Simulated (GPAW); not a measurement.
# Core-hole calculation of the Pd L₃ edge in Pd (Palladium, Fm-3m), part 2 of 3

How does the Pd L₃ edge of Pd (Palladium, Fm-3m) move when the bonds are compressed or stretched?

GPAW 26.7.0; X-ray absorption from dipole matrix elements to empty bands, plane-wave PAW LDA.

So far. Step 2 (Ground state of the crystal): The mesh shows no gap, so the system is treated as a metal and the core electron is put at the Fermi level (neutral cell).

**4. Spectrum with XCH, Pd atom 1**

The holes are 5.5 Å apart. In GPAW the data set carries the hole's charge, so charge=0 means a charged cell and charge=-1 a neutral one. The excited electron is kept in the cell, where it fills the lowest empty states and screens the hole. After the field has converged, empty bands are computed with the density fixed and the dipole matrix elements are summed.

The absorber has 12 Pd at 2.75 Å (cuboctahedral, site symmetry m-3m).

Contents of xas.py:

```python
import numpy as np
from ase import Atoms
from ase.parallel import parprint, paropen
from gpaw import GPAW, PW, FermiDirac, Mixer, MixerDif, setup_paths
from gpaw.test import gen
setup_paths.insert(0, '.')
gen('Pd', name='fch2p', xcname='LDA', corehole=(2, 1, 1), write_xml=True)
from gpaw.mpi import world
world.barrier()

atoms = Atoms('Pd8',
    cell=[[0, 3.893, 3.893],
     [3.893, 0, 3.893],
     [3.893, 3.893, 0]],
    scaled_positions=[[0, 0, 0],
     [0, 0, 0.5],
     [0, 0.5, 0],
     [0.5, 0, 0],
     [0, 0.5, 0.5],
     [0.5, 0, 0.5],
     [0.5, 0.5, 0],
     [0.5, 0.5, 0.5]],
    pbc=True)
atoms.calc = calc = GPAW(legacy_gpaw=True, mode=PW(430), xc='LDA', setups={0: 'fch2p'},
    kpts={'size': (6, 6, 6), 'gamma': True}, occupations=FermiDirac(0.1),
    charge=-1, mixer=Mixer(0.1, 5, 50), maxiter=150,
    convergence={'density': 0.0001}, txt='scf.txt')
energy = atoms.get_potential_energy() + calc.get_reference_energy()
ef = calc.get_fermi_level()
out = dict(energy=energy, fermi=ef, forces=atoms.get_forces().tolist())
parprint(f'all-electron energy {energy:.4f} eV, Fermi level {ef:.4f} eV')
ev = np.array([[calc.get_eigenvalues(k, s) for k in range(len(calc.get_ibz_k_points()))] for s in range(calc.get_number_of_spins())])
out['homo'], out['lumo'], out['counts'] = ev[ev < ef].max(), ev[ev > ef].min(), sorted(set((ev < ef).sum((0, 2)).tolist()))
out['filled'] = (ev[:, 0] < ef).sum(1).tolist()

from ase.units import Ha
from gpaw.xas import dipole_matrix_elements
nb = int(calc.get_number_of_electrons() / 2) + 113
top, nb = nb, nb + 8 + nb // 12
nscf = calc.fixed_density(kpts={'size': (6, 6, 6), 'gamma': True}, nbands=nb,
    convergence={'bands': top, 'eigenstates': 1e-5}, maxiter=60, txt='nscf.txt')
cell = atoms.cell.array
ops = [cell.T @ U.T @ np.linalg.inv(cell.T) for U in nscf.wfs.kd.symmetry.op_scc]
E = np.arange(-6, 34, 0.1)
fwhm = np.interp(E, [4, 25], [2.25, 3.5])
Y, X, zero, highest = 0, 0, 1e9, 1e9
for spin in range(nscf.get_number_of_spins()):
    wfs = nscf.wfs
    A = dipole_matrix_elements(wfs.setups[0])
    eps = np.zeros((wfs.kd.nibzkpts, nb))
    d = np.zeros((3, A.shape[1], wfs.kd.nibzkpts, nb), complex)
    for kpt in wfs.kpt_u:
        if kpt.s == spin and 0 in kpt.P_ani:
            eps[kpt.k] = kpt.eps_n * Ha
            d[:, :, kpt.k] = (kpt.weight * wfs.nspins / 2) ** 0.5 * np.inner(A, kpt.P_ani[0])
    world.sum(eps)
    world.sum(d)
    T = np.einsum('amkn,bmkn->abkn', d, d.conj()).real
    T = sum(np.einsum('ai,ijkn,bj->abkn', R, T, R) for R in ops) / len(ops)
    empty = eps > ef
    zero, highest = min(zero, eps[empty].min()), min(highest, eps[:, top - 1].min())
    lines = [(eps, T, empty)] if spin == 0 else lines + [(eps, T, empty)]
for eps, T, empty in lines:
    f = np.einsum('aakn->akn', T).reshape(3, -1)
    x = eps.ravel() - zero
    w = np.interp(x, E, fwhm) / 2.35482
    g = np.exp(-0.5 * ((E[:, None] - x) / w) ** 2) / (w * (2 * np.pi) ** 0.5)
    Y = Y + (f * empty.ravel()) @ g.T
    X = X + (f * ~empty.ravel()) @ g.T
out.update(E=E.round(2).tolist(), xas=Y.tolist(), xes=X.tolist(), zero=zero, valid=highest - zero, nk=len(eps), nb=nb)
for i in range(0, len(E), 10):
    parprint(f'{E[i]:7.2f}', *(f'{v:10.3e}' for v in Y[:, i]))
import json
with paropen('out.json', 'w') as f:
    json.dump(out, f)
```

The run is started by

```
OMP_NUM_THREADS=1 mpirun -n 2 gpaw python xas.py
```

Numbers of over 12 decimals in the logs are rounded to 6 here.

The program printed:

```text
Input parameters:
  charge: -1
  convergence: {density: 0.0001}
  kpts: {gamma: True,
         size: (6, 6, 6)}
  maxiter: 150
  mixer: {backend: pulay,
          beta: 0.1,
          method: separate,
          nmaxold: 5,
          weight: 50}
  mode: {ecut: 430.0,
         name: pw}
  occupations: {fixmagmom: False,
                name: fermi-dirac,
                width: 0.1}
  setups: {0: fch2p}

Initialize ...

[... PAW data sets ...]

Reference energy: -1093564.880380  # eV

Spin-paired calculation

[... convergence settings ...]
Symmetries present (total): 48
  [... symmetry matrices ...]

216 k-points: 6 x 6 x 6 Monkhorst-Pack grid + [1/12,1/12,1/12]
16 k-points in the irreducible part of the Brillouin zone
       k-points in crystal coordinates                weights
   0:     0.00000000    0.00000000    0.00000000          1/216
   1:     0.16666667    0.16666667    0.00000000          6/216
   2:     0.16666667    0.16666667    0.16666667          8/216
   3:     0.33333333    0.16666667    0.16666667         12/216
   4:     0.33333333    0.33333333   -0.33333333         12/216
   5:     0.33333333    0.33333333    0.00000000          6/216
   6:     0.33333333    0.33333333    0.16666667         24/216
   7:     0.33333333    0.33333333    0.33333333          8/216
   8:     0.50000000    0.33333333   -0.33333333         24/216
   9:     0.50000000    0.33333333   -0.16666667         12/216
          ...
  15:     0.50000000    0.50000000    0.50000000          4/216

Wave functions: Plane wave expansion
  Cutoff energy: 430.000 eV
  Number of coefficients (min, max): 2380, 2421
  Pulay-stress correction: 0.000000 eV/Ang^3 (de/decut=0.000000)
  Using FFTW library
  Wavefunction extrapolation:
    Improved wavefunction reuse through dual PAW basis

Occupation numbers: Fermi-Dirac:
  width: 0.1000  # eV

Eigensolver
   Davidson(niter=2)

Densities:
  Coarse grid: 27*27*27 grid
  Fine grid: 54*54*54 grid
  Total Charge: 0.000000

Density mixing:
  Method: separate
  Backend: pulay
  Linear mixing parameter: 0.1
  old densities: 5
  Width of damping distribution: 1.1
  Damping of long wavelength oscillations: 50

[... Hamiltonian set-up ...]
Number of atoms: 8
Number of atomic orbitals: 96
Number of bands in calculation: 82
Number of valence electrons: 129
Bands to converge: occupied

... initialized

Initializing position-dependent things.

Density initialized from atomic densities
Creating initial wave functions:
  82 bands from LCAO basis set

                   Pd
             Pd
              Pd

        Pd        Pd
            Pd
             Pd
       Pd

Atomic positions and initial magnetic moments

Positions:
   0 Pd     0.000000    0.000000    0.000000    ( 0.0000,  0.0000,  0.0000)
   1 Pd     1.946500    1.946500    0.000000    ( 0.0000,  0.0000,  0.0000)
   2 Pd     1.946500    0.000000    1.946500    ( 0.0000,  0.0000,  0.0000)
   3 Pd     0.000000    1.946500    1.946500    ( 0.0000,  0.0000,  0.0000)
   4 Pd     3.893000    1.946500    1.946500    ( 0.0000,  0.0000,  0.0000)
   5 Pd     1.946500    3.893000    1.946500    ( 0.0000,  0.0000,  0.0000)
   6 Pd     1.946500    1.946500    3.893000    ( 0.0000,  0.0000,  0.0000)
   7 Pd     3.893000    3.893000    3.893000    ( 0.0000,  0.0000,  0.0000)

Unit cell:
           periodic     x           y           z      points  spacing
  1. axis:    yes    0.000000    3.893000    3.893000    27     0.1665
  2. axis:    yes    3.893000    0.000000    3.893000    27     0.1665
  3. axis:    yes    3.893000    3.893000    0.000000    27     0.1665

  Lengths:   5.505533   5.505533   5.505533
  Angles:   60.000000  60.000000  60.000000

Effective grid spacing dv^(1/3) = 0.1817

iter:   1   -61.954338
iter:   2   -54.933544   -1.06  -1.15
iter:   3   -49.460248   -0.48  -1.26
iter:   4   -48.396914   -2.10  -1.93
iter:   5   -48.310007   -3.27  -1.94
iter:   6   -48.100054   -2.31  -1.93
iter:   7   -47.985529   -2.49  -2.30
iter:   8   -47.984934   -3.97  -2.83
iter:   9   -47.975019c  -3.45  -2.86
iter:  10   -47.974695c  -4.23  -3.18
iter:  11   -47.974355c  -5.33  -3.72
iter:  12   -47.973931c  -5.39  -3.67
iter:  13   -47.974108c  -5.90  -3.99
iter:  14   -47.974100c  -6.74  -4.06c
iter:  15   -47.974104c  -6.92  -4.09c
iter:  16   -47.974070c  -7.40c -4.49c

Converged after 16 iterations.

Dipole moment: (-0.000000, -0.000000, -0.000000) |e|*Ang

Energy contributions relative to reference atoms: (reference = -1093564.880380)

Kinetic:        -16.413482
Potential:      -17.489308
External:        +0.000000
XC:             -12.418258
Entropy (-ST):   -0.359461
Local:           -1.473292
SIC:             +0.000000
--------------------------
Free energy:    -48.153801
Extrapolated:   -47.974070

Showing only first 2 kpts
 Kpt  Band  Eigenvalues  Occupancy
  0    62      9.47816    0.06905
  0    63      9.47816    0.06905
  0    64      9.47816    0.06905
  0    65      9.96685    0.00054

  1    62      9.08962    1.27037
  1    63      9.08962    1.27036
  1    64      9.47871    0.06868
[...]
Fermi level: 9.14507

No gap
No difference between direct/indirect transitions

Forces in eV/Ang:
  0 Pd    0.00000    0.00000    0.00000
  1 Pd    0.00000   -0.00000   -0.00000
  2 Pd    0.00000   -0.00000    0.00000
  3 Pd    0.00000   -0.00000    0.00000
  4 Pd    0.00000    0.00000    0.00000
  5 Pd   -0.00000   -0.00000   -0.00000
  6 Pd    0.00000    0.00000   -0.00000
  7 Pd    0.00000    0.00000    0.00000
Scalar-relativistic atomic LDA calculation for Pd (Palladium, Z=46)
Core hole in 2p state (2p occupation: 5.0)
600 radial gridpoints.
|------------------------------------------------|
|------------------------------------------------|
[... the atom generator's iteration count ...]

Energy contributions:
-------------------------
Kinetic:    +5098.428595
XC:          -134.424208
Potential:  -9883.942445
-------------------------
Total:      -4919.938057

state      eigenvalue         ekin         rmax
-----------------------------------------------
1s^2.0 :  -892.398049  1124.251513        0.021
2s^2.0 :  -133.384537   234.323541        0.116
2p^5.0 :  -120.666908   224.407343        0.093
3s^2.0 :   -24.790166    65.749778        0.338
3p^6.0 :   -20.481673    61.454361        0.330
3d^10.0:   -13.571243    56.309536        0.274
4s^2.0 :    -3.686875    16.689598        0.832
4p^6.0 :    -2.413100    13.900480        0.883
4d^10.0:    -0.589396     7.913861        1.033
5p^0.0 :    -0.231427     1.055959        3.018
5s^0.0 :    -0.414986     1.827655        2.391
-----------------------------------------------
(units: Bohr and Hartree)

Generating PAW setup
Kinetic energy of the core from tauc = 5053.991019200544
Cutoffs:
rc(s)=2.320
rc(p)=2.570
rc(d)=2.320
rc(vbar)=2.300
rc(comp)=2.250
rc(nct)=2.570

Kinetic energy of the core states: 4935.887101
Charge: 1.0
Core electrons: 29.0
Valence electrons: 16.0
Pseudo-core charge: 0.058290
Shape function alpha=1.975
Pseudo-electron charge 4.505477
state    eigenvalue         norm
--------------------------------
5s(0) :    -0.414986     1.036677
*s    :     0.585014
4p(6) :    -2.413100     0.084719
5p(0) :    -0.231427     1.008365
4d(10):    -0.589396     0.393887
*d    :     0.410604
--------------------------------

Diagonalizing with gridspacing h=0.050

state   all-electron     PAW
-------------------------------
5s:      -0.414986    -0.415297
4p:      -2.413100    -2.413438
4d:      -0.589396    -0.590147
*f:                   -0.016713
-------------------------------
all-electron energy -1093612.8545 eV, Fermi level 9.1451 eV
[...]
31.00  4.198e-06  4.198e-06  4.198e-06
  32.00  3.515e-06  3.515e-06  3.515e-06
  33.00  3.128e-06  3.128e-06  3.128e-06
```

Run time: 2.7 min. Hardware: 2 MPI ranks of Arm Neoverse V2, shared host; peak memory 0.37 GiB.

The Pd L₃ spectrum, Pd atom 1, excited-electron core hole (neutral cell) (energy from the lowest empty level; intensity scaled to a mean of 1 over the first 20 eV):

| E (eV) | intensity |
| --- | --- |
| -2.0 | 0.01 |
| -1.5 | 0.03 |
| -1.0 | 0.09 |
| -0.5 | 0.19 |
| 0.0 | 0.35 |
| 0.5 | 0.51 |
| 1.0 | 0.66 |
| 1.5 | 0.75 |
| 2.0 | 0.80 |
| 2.5 | 0.80 |
| 3.0 | 0.78 |
| 3.5 | 0.76 |
| 4.0 | 0.74 |
| 4.5 | 0.71 |
| 5.0 | 0.67 |
| 5.5 | 0.66 |
| 6.0 | 0.69 |
| 6.5 | 0.77 |
| 7.0 | 0.87 |
| 7.5 | 0.95 |
| 8.0 | 0.98 |
| 8.5 | 0.98 |
| 9.0 | 0.98 |
| 9.5 | 1.00 |
| 10.0 | 1.06 |
| 10.5 | 1.15 |
| 11.0 | 1.24 |
| 11.5 | 1.31 |
| 12.0 | 1.35 |
| 12.5 | 1.37 |
| 13.0 | 1.37 |
| 13.5 | 1.37 |
| 14.0 | 1.37 |
| 14.5 | 1.35 |
| 15.0 | 1.34 |
| 15.5 | 1.31 |
| 16.0 | 1.27 |
| 16.5 | 1.21 |
| 17.0 | 1.14 |
| 17.5 | 1.06 |
| 18.0 | 0.99 |
| 18.5 | 0.95 |
| 19.0 | 0.94 |
| 19.5 | 0.99 |
| 20.0 | 1.07 |
| 20.5 | 1.16 |
| 21.0 | 1.22 |
| 21.5 | 1.23 |
| 22.0 | 1.19 |
| 22.5 | 1.09 |
| 23.0 | 0.98 |
| 23.5 | 0.89 |
| 24.0 | 0.84 |
| 24.5 | 0.85 |
| 25.0 | 0.93 |
| 25.5 | 1.05 |
| 26.0 | 1.19 |
| 26.5 | 1.33 |
| 27.0 | 1.44 |
| 27.5 | 1.51 |
| 28.0 | 1.54 |
| 28.5 | 1.53 |
| 29.0 | 1.49 |
| 29.5 | 1.42 |
| 30.0 | 1.33 |
| 30.5 | 1.23 |
| 31.0 | 1.12 |
| 31.5 | 1.02 |
| 32.0 | 0.94 |

Main maxima below 30 eV (height): 2.2 eV (0.80), 13.2 eV (1.37), 21.4 eV (1.24) and 28.2 eV (1.54). At an L edge the dipole rule selects empty d (and weakly s) states on the absorber, and this run shows no strong white line at the onset; the kept electron can fill the absorber's last d holes, so the method may weaken a line that a measurement shows.

The energy difference (zero at 3213 eV) isn't read as a photon energy: for so heavy an absorber the terms left out (core spin–orbit splitting, the hole's spin, the functional's error) amount to tens of eV or more.

**5. Reference energy of the supercell**

The cell changes for the next run, so it gets a reference energy of its own.

The cell differs from the one that the last finished run ended in (a 5.506 → 5.335 Å, b 5.506 → 5.335 Å, c 5.506 → 5.335 Å).

Contents of scf.py:

```python
import numpy as np
from ase import Atoms
from ase.parallel import parprint, paropen
from gpaw import GPAW, PW, FermiDirac, Mixer, MixerDif, setup_paths
from gpaw.test import gen
setup_paths.insert(0, '.')
gen('Pd', name='nch2p', xcname='LDA', corehole=(2, 1, 0), write_xml=True)
from gpaw.mpi import world
world.barrier()

atoms = Atoms('Pd8',
    cell=[[0, 3.77251986, 3.77251986],
     [3.77251986, 0, 3.77251986],
     [3.77251986, 3.77251986, 0]],
    scaled_positions=[[0, 0, 0],
     [0, 0, 0.5],
     [0, 0.5, 0],
     [0.5, 0, 0],
     [0, 0.5, 0.5],
     [0.5, 0, 0.5],
     [0.5, 0.5, 0],
     [0.5, 0.5, 0.5]],
    pbc=True)
atoms.calc = calc = GPAW(legacy_gpaw=True, mode=PW(430), xc='LDA', setups={0: 'nch2p'},
    kpts={'size': (6, 6, 6), 'gamma': True}, occupations=FermiDirac(0.1),
    charge=0, mixer=Mixer(0.1, 5, 50), maxiter=150,
    convergence={'density': 0.0001}, txt='scf.txt')
energy = atoms.get_potential_energy() + calc.get_reference_energy()
ef = calc.get_fermi_level()
out = dict(energy=energy, fermi=ef, forces=atoms.get_forces().tolist())
parprint(f'all-electron energy {energy:.4f} eV, Fermi level {ef:.4f} eV')
ev = np.array([[calc.get_eigenvalues(k, s) for k in range(len(calc.get_ibz_k_points()))] for s in range(calc.get_number_of_spins())])
out['homo'], out['lumo'], out['counts'] = ev[ev < ef].max(), ev[ev > ef].min(), sorted(set((ev < ef).sum((0, 2)).tolist()))
out['filled'] = (ev[:, 0] < ef).sum(1).tolist()
import json
with paropen('out.json', 'w') as f:
    json.dump(out, f)
```

The run is started by

```
OMP_NUM_THREADS=1 mpirun -n 2 gpaw python scf.py
```

The program printed:

```text
Input parameters:
  convergence: {density: 0.0001}
  kpts: {gamma: True,
         size: (6, 6, 6)}
  maxiter: 150
  mixer: {backend: pulay,
          beta: 0.1,
          method: separate,
          nmaxold: 5,
          weight: 50}
  mode: {ecut: 430.0,
         name: pw}
  occupations: {fixmagmom: False,
                name: fermi-dirac,
                width: 0.1}
  setups: {0: nch2p}

Initialize ...

[...]
*s    :     0.867555
4p(6) :    -1.887839     0.106328
5p(0) :    -0.013094     0.999271
4d(10):    -0.158303     0.497587
*d    :     0.841697
--------------------------------

Diagonalizing with gridspacing h=0.050

state   all-electron     PAW
-------------------------------
5s:      -0.132445    -0.132631
4p:      -1.887839    -1.888259
4d:      -0.158303    -0.159049
*f:                    0.072864
-------------------------------
all-electron energy -1096826.0987 eV, Fermi level 10.8343 eV
[key lines of the parts left out:]
Converged after 15 iterations.
Dipole moment: (0.000000, 0.000000, -0.000000) |e|*Ang
Free energy:    -41.696015
Fermi level: 10.83434
```

Run time: 53 s. Hardware: 2 MPI ranks; peak memory 0.26 GiB.

Reference energy: -1096826.099 eV with the cores included.

**6. Spectrum with XCH, Pd atom 1**

Shorter bonds are expected to push antibonding states and scattering resonances up, and longer ones down; the cell is scaled to test that.

Changed against the first core-hole run: volume scale from 1 to 0.91.

xas.py, as its differences from that of step 4:

```diff
@@ -11,5 +11,5 @@
 atoms = Atoms('Pd8',
-    cell=[[0, 3.893, 3.893],
-     [3.893, 0, 3.893],
-     [3.893, 3.893, 0]],
+    cell=[[0, 3.77251986, 3.77251986],
+     [3.77251986, 0, 3.77251986],
+     [3.77251986, 3.77251986, 0]],
     scaled_positions=[[0, 0, 0],
@@ -37,3 +37,3 @@
 from gpaw.xas import dipole_matrix_elements
-nb = int(calc.get_number_of_electrons() / 2) + 113
+nb = int(calc.get_number_of_electrons() / 2) + 107
 top, nb = nb, nb + 8 + nb // 12
```

The run is started by

```
OMP_NUM_THREADS=1 mpirun -n 2 gpaw python xas.py
```

The program printed:

```text
Input parameters:
  charge: -1
  convergence: {density: 0.0001}
  kpts: {gamma: True,
         size: (6, 6, 6)}
  maxiter: 150
  mixer: {backend: pulay,
          beta: 0.1,
          method: separate,
          nmaxold: 5,
          weight: 50}
  mode: {ecut: 430.0,
         name: pw}
  occupations: {fixmagmom: False,
                name: fermi-dirac,
                width: 0.1}
  setups: {0: fch2p}

Initialize ...

[...]
*d    :     0.410604
--------------------------------

Diagonalizing with gridspacing h=0.050

state   all-electron     PAW
-------------------------------
5s:      -0.414986    -0.415297
4p:      -2.413100    -2.413438
4d:      -0.589396    -0.590147
*f:                   -0.016713
-------------------------------
all-electron energy -1093612.4806 eV, Fermi level 10.7919 eV
[...]
32.00  4.521e-06  4.521e-06  4.521e-06
  33.00  3.687e-06  3.687e-06  3.687e-06
[key lines of the parts left out:]
Converged after 18 iterations.
Dipole moment: (0.000000, 0.000000, -0.000000) |e|*Ang
Free energy:    -47.760691
Fermi level: 10.79187
```

Wall time 2.6 min (2 MPI ranks); peak memory 0.36 GiB.

| E (eV) | first run | this run |
| --- | --- | --- |
| -2.0 | 0.01 | 0.01 |
| -1.0 | 0.09 | 0.08 |
| 0.0 | 0.35 | 0.34 |
| 1.0 | 0.66 | 0.65 |
| 2.0 | 0.80 | 0.79 |
| 3.0 | 0.78 | 0.79 |
| 4.0 | 0.74 | 0.74 |
| 5.0 | 0.67 | 0.68 |
| 6.0 | 0.69 | 0.61 |
| 7.0 | 0.87 | 0.70 |
| 8.0 | 0.98 | 0.92 |
| 9.0 | 0.98 | 0.99 |
| 10.0 | 1.06 | 0.97 |
| 11.0 | 1.24 | 1.09 |
| 12.0 | 1.35 | 1.31 |
| 13.0 | 1.37 | 1.42 |
| 14.0 | 1.37 | 1.44 |
| 15.0 | 1.34 | 1.43 |
| 16.0 | 1.27 | 1.40 |
| 17.0 | 1.14 | 1.31 |
| 18.0 | 0.99 | 1.12 |
| 19.0 | 0.94 | 0.92 |
| 20.0 | 1.07 | 0.85 |
| 21.0 | 1.22 | 0.99 |
| 22.0 | 1.19 | 1.18 |
| 23.0 | 0.98 | 1.20 |
| 24.0 | 0.84 | 1.01 |
| 25.0 | 0.93 | 0.83 |
| 26.0 | 1.19 | 0.84 |
| 27.0 | 1.44 | 1.07 |
| 28.0 | 1.54 | 1.34 |
| 29.0 | 1.49 | 1.48 |
| 30.0 | 1.33 | 1.48 |
| 31.0 | 1.12 | 1.35 |
| 32.0 | 0.94 | 1.15 |

The scaled spectrum changes by 13 % r.m.s. A shift of +0.8 eV leaves 9 %. The highest intensity below 24 eV goes from 13.2 eV (1.37) to 14.2 eV (1.44).

The photon energy of the zero moves by +0.28 eV.

**7. Reference energy of the supercell**

The cell changes for the next run, so it gets a reference energy of its own.

The cell differs from the one that the last finished run ended in (a 5.335 → 5.560 Å, b 5.335 → 5.560 Å, c 5.335 → 5.560 Å).

scf.py, as its differences from that of step 5:

```diff
@@ -11,5 +11,5 @@
 atoms = Atoms('Pd8',
-    cell=[[0, 3.77251986, 3.77251986],
-     [3.77251986, 0, 3.77251986],
-     [3.77251986, 3.77251986, 0]],
+    cell=[[0, 3.93154706, 3.93154706],
+     [3.93154706, 0, 3.93154706],
+     [3.93154706, 3.93154706, 0]],
     scaled_positions=[[0, 0, 0],
```

The run is started by

```
OMP_NUM_THREADS=1 mpirun -n 2 gpaw python scf.py
```

The program printed:

```text
Input parameters:
  convergence: {density: 0.0001}
  kpts: {gamma: True,
         size: (6, 6, 6)}
  maxiter: 150
  mixer: {backend: pulay,
          beta: 0.1,
          method: separate,
          nmaxold: 5,
          weight: 50}
  mode: {ecut: 430.0,
         name: pw}
  occupations: {fixmagmom: False,
                name: fermi-dirac,
                width: 0.1}
  setups: {0: nch2p}

Initialize ...

[...]
*s    :     0.867555
4p(6) :    -1.887839     0.106328
5p(0) :    -0.013094     0.999271
4d(10):    -0.158303     0.497587
*d    :     0.841697
--------------------------------

Diagonalizing with gridspacing h=0.050

state   all-electron     PAW
-------------------------------
5s:      -0.132445    -0.132631
4p:      -1.887839    -1.888259
4d:      -0.158303    -0.159049
*f:                    0.072864
-------------------------------
all-electron energy -1096825.9480 eV, Fermi level 8.6951 eV
[key lines of the parts left out:]
Converged after 15 iterations.
Dipole moment: (-0.000000, -0.000000, -0.000000) |e|*Ang
Free energy:    -41.581980
Fermi level: 8.69511
```

The job ended after 54 s (2 MPI ranks; peak memory 0.26 GiB).

Reference energy: -1096825.948 eV with the cores included.

[end of part 2 of 3]

[Banner, clock and machine lines of the logs are left out without a mark of their own.]

[Logs are printed without paths, hosts, clocks, repeated set-up lines and the standing remarks that a program may print on its own settings, such as how far it seeks lower states.]

[Hosts, paths, dates, database ids (printed as entryN), source tags and the programs' standing remarks are cut or masked in the printed files.]

[Lists of maxima count a maximum above −3 eV only where it reaches 4 % of the highest in the window and stands out from its surroundings by 2 % of it (1.5 % where it reaches 55 %); shoulders and weaker maxima are passed over, and of the rest the first, up to two pre-edge ones and the few strongest are named.]
